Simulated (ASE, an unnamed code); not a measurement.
# Hcp Mg, size series (64 atoms): support functions against a reference, part 2 of 2

Wanted: errors and times of a linear-scaling basis for hcp Mg, size series (64 atoms). A setting counts as converged where the r.m.s. difference of forces stays under 1 % of the r.m.s. force.

unnamed code; Kohn-Sham DFT, PBEsol, PAW (set soft_2), plane waves.

So far: Starting point; Plane-wave single point; Structure statistics.

### Step 3. Structure statistics (continued)

Bonds by pair of elements; cutoffs follow the first minimum of g(r), held within bounds set by covalent radii, and pairs that aren't listed don't count as bonded:

```tsv
pair A-B	cutoff (Å)	bonds	mean length (Å)	spread (Å)	shortest (Å)	B about A	A about B
Mg-Mg	3.73	384	3.21	0.068	2.99	12	12
```

How many atoms have how many bonded neighbours:

```tsv
element	mean	12
Mg	12	64
```

The first peak of g(r) lies near 3.20 Å. Counting bonds as in the table, all Mg atoms have 12 bonded neighbours.

A closer look about Mg62, which bears the longest force: 13 atoms, nearest first, numbered in the order of the input, with positions taken from that point.

```tsv
atom	x	y	z	distance (Å)	bonds	Fx	Fy	Fz (eV/Å)
Mg62	0.00	0.00	0.00	0.00	12	-0.389	0.094	0.343
Mg1	1.44	0.93	-2.45	2.99	12	0.173	0.029	-0.301
Mg61	-0.15	-1.81	-2.43	3.03	12	0.154	-0.141	-0.438
Mg2	1.44	2.74	0.04	3.10	12	0.046	0.133	0.063
Mg14	3.10	-0.05	0.10	3.10	12	0.122	0.141	0.054
Mg58	1.43	-2.77	0.01	3.12	12	0.073	-0.092	0.244
Mg49	-1.72	0.90	-2.55	3.21	12	-0.016	0.150	0.076
Mg42	-1.76	-2.68	0.01	3.21	12	0.056	-0.210	0.292
Mg3	1.48	0.94	2.74	3.25	12	0.079	-0.005	-0.117
Mg63	-0.13	-1.78	2.72	3.25	12	-0.021	-0.162	-0.150
Mg51	-1.68	0.99	2.63	3.28	12	-0.066	-0.126	-0.033
Mg50	-1.80	2.86	0.13	3.38	12	0.162	-0.202	-0.181
Mg46	-3.38	0.02	0.05	3.39	12	0.279	0.050	0.114
```

The column of bonds counts only the pairs Mg-Mg within 3.73 Å; other neighbours, such as metal atoms beside each other in a compound, aren't counted, and periodic images can show an atom twice.

### Step 4. Support functions medium

With localised support functions most steps grow linearly with size, though the diagonalisation grows faster unless the density matrix is cut; this run measures error and cost at this size. The level medium gives here a grid of 54×54×48 points and a radius of 4.27 Å.

This step: Kohn-Sham DFT, PBEsol, PAW (set soft_2), localised support functions (medium) (unnamed code).

Contents of input.yaml:

```yaml
crystal:
  lattice:
    - [12.836, 0.0, 0.0]
    - [-6.418, 11.1163, 0.0]
    - [0.0, 0.0, 10.422]
  atoms:
    [... the 64 atom lines of step 2 ...]
kpoints:
  mp_grid: { grid: [2, 2, 2] }
hamiltonian:
  xc: pbesol
scf:
  occupations: { method: cold, width: 0.15 }
  eigensolver: { kind: { support_functions: { accuracy: medium } } }
  max_iter: 150
output:
  forces: true
  eigenvalues: true
```

Run with:

```console
$ dft run input.yaml --threads 8 --pin off --max-ram 15872MiB --backend cpu --events-out ev --progress --plain --runs-dir out
```

Numbers of over 12 decimals in the logs are rounded to 6 here.

What it wrote:

```text
Warning: scf.eigensolver.kind.support_functions: disabling space-group detection — the functions' gradient is summed over unrotated k-points, so no spatial operation reduces the k-mesh or symmetrises the density; time reversal is kept, so that k and −k are solved as one point where they differ and the mesh holds both, and exact exchange and, on two spinor components, a DFT+U term hold to it where the run has them: [...]
settings of this run that can trade accuracy for cost: scf.eigensolver.kind.support_functions [...]
[...]
Crystal: 64 atoms, lattice volume = 1487.103 Å³
Basis set: ecut = 420 eV, 29123 PW (Γ), exchange–correlation on 180×180×144 points (8 copies of the dense FFT grid, shifted against one another)
Bands: 384, of which v1, the nominal top of the filled ones, is band 320 counted from 1 (319 counted from 0)
Symmetry: 1 space group operations
k-points: 8
[...]
Eigensolver: Support functions (medium, 54×54×48 points, laid for a spacing of at most 0.246777 Å, radius 4.265223 Å, 1 species' potentials softened for the grid, 1 wholly corrected for its errors in the mean over positions, 1 with the egg-box correction, energy correction by stochastic trace)
[...]
SCF iter   1: F=—  HF=-122306.675440 eV  |F-HF|=—  |Δ(HF+E_count)|=         —  Δρ=6.66e-3  dr2=1.30e0  ethr=1.00e-1
[...]
SCF iter   8: F=—  HF=-122371.149477 eV  |F-HF|=—  |Δ(HF+E_count)|=   1.08e-2  S|Δr|=    0.00e0  Δρ=2.07e-5  dr2=7.05e-6  ethr=1.57e-8  κ⁻¹=7.2e-7(r=6)
SCF iter   9: F=-122371.155456 eV  HF=-122371.155456 eV  |F-HF|=3.82e-7  |Δ(HF+E_count)|=   5.98e-3  S|Δr|=    0.00e0  Δρ=8.80e-6  dr2=9.46e-7  ethr=1.10e-9
SCF 1 converged in 9 iterations: F = -122371.198831 eV  dr2 = 9.46e-7
[...]
SCF converged after 9 iterations
[...]
Free energy (F): -122371.198831 eV
[...]
Internal energy: -122371.295381 eV  (E = F + TS)
E sigma→0 (E₀):  -122371.231014 eV
Entropy (-TS):   0.096550 eV (1.509 meV/atom)
Fermi energy:    5.454096 eV
[...]
Σ components = -122371.198831   (vs F -122371.198831, Δ=0.00e0)
--- Forces (eV/Å), atoms counted from 1 ---
  atom   1  Mg     0.17322815     0.02856863    -0.30200172
  atom   2  Mg     0.04648878     0.13283543     0.06382705
  atom   3  Mg     0.07999931    -0.00532240    -0.11753551
  atom   4  Mg    -0.16686890     0.04199236    -0.06147928
[...]
atom  64  Mg     0.08379753    -0.02178063     0.17931040
  max |Σ_I F_I| component: 3.51e-3 eV/Å
--- Band table (eV; the first three rows and the last of 8) ---
[...]
```

Wall time 1.7 min (8 threads of Arm Neoverse V1, shared host); peak memory 3 GiB; 13 min of CPU time.

The program notes that the band table was not solved further than the SCF left it and it switched symmetry off.

Keys that differ from the reference: support_functions.accuracy = "medium" and scf.max_iter = 150.

Forces differ from the reference by 0.47 meV/Å r.m.s., 0.33 % of their size, within a tolerance of 1 %; the energy by -0.39 meV/atom.

### Step 5. All settings compared

Each row is set against the plane-wave reference (Kohn-Sham DFT, PBEsol, PAW (set soft_2), plane waves; r.m.s. force component 0.144 eV/Å). Energies are set beside the reference only for runs with its functional, potentials and electron count. Times are for 8 threads of Arm Neoverse V1, shared host. The reference's time includes the DOS, the stress and grids, which some other runs skip.

```tsv
run	Δ force, r.m.s. (meV/Å)	share of r.m.s. force (%)	Δ energy (meV/atom)	cycles	time	host memory (GiB)
reference	-	-	-	6	95 s	12
support functions medium	0.475	0.331	-0.385	9	1.7 min	3.0
```

### Step 6. Summary of results

```json
{"free energy per atom": "-1912.0496 eV/atom", "density": "1.737 g/cm³", "pressure": "-1.046 GPa", "r.m.s. force component": "0.1437 eV/Å", "wall time of the 2 DFT runs": "3.3 min"}
```

What this shows: Against plane waves at 420 eV, the forces differ by 0.47 meV/Å (0.33 %) with support functions medium. Differences between support functions and plane waves include what basis error the plane-wave run still has.

6 levels are partly filled, by over 2 % (on the run's k-points), as in a metal. Counting bonds as in the table, all Mg atoms have 12 bonded neighbours.

**Limits.** The geometry was built by rule, was displaced at random and isn't relaxed at this level: its force components are 0.14 eV/Å r.m.s.

[Logs are printed without paths, hosts, clocks, repeated set-up lines and the standing remarks that a program may print on its own settings, such as how far it seeks lower states.]

[Hosts, paths, dates, database ids (printed as entryN), source tags and the programs' standing remarks are cut or masked in the printed files.]
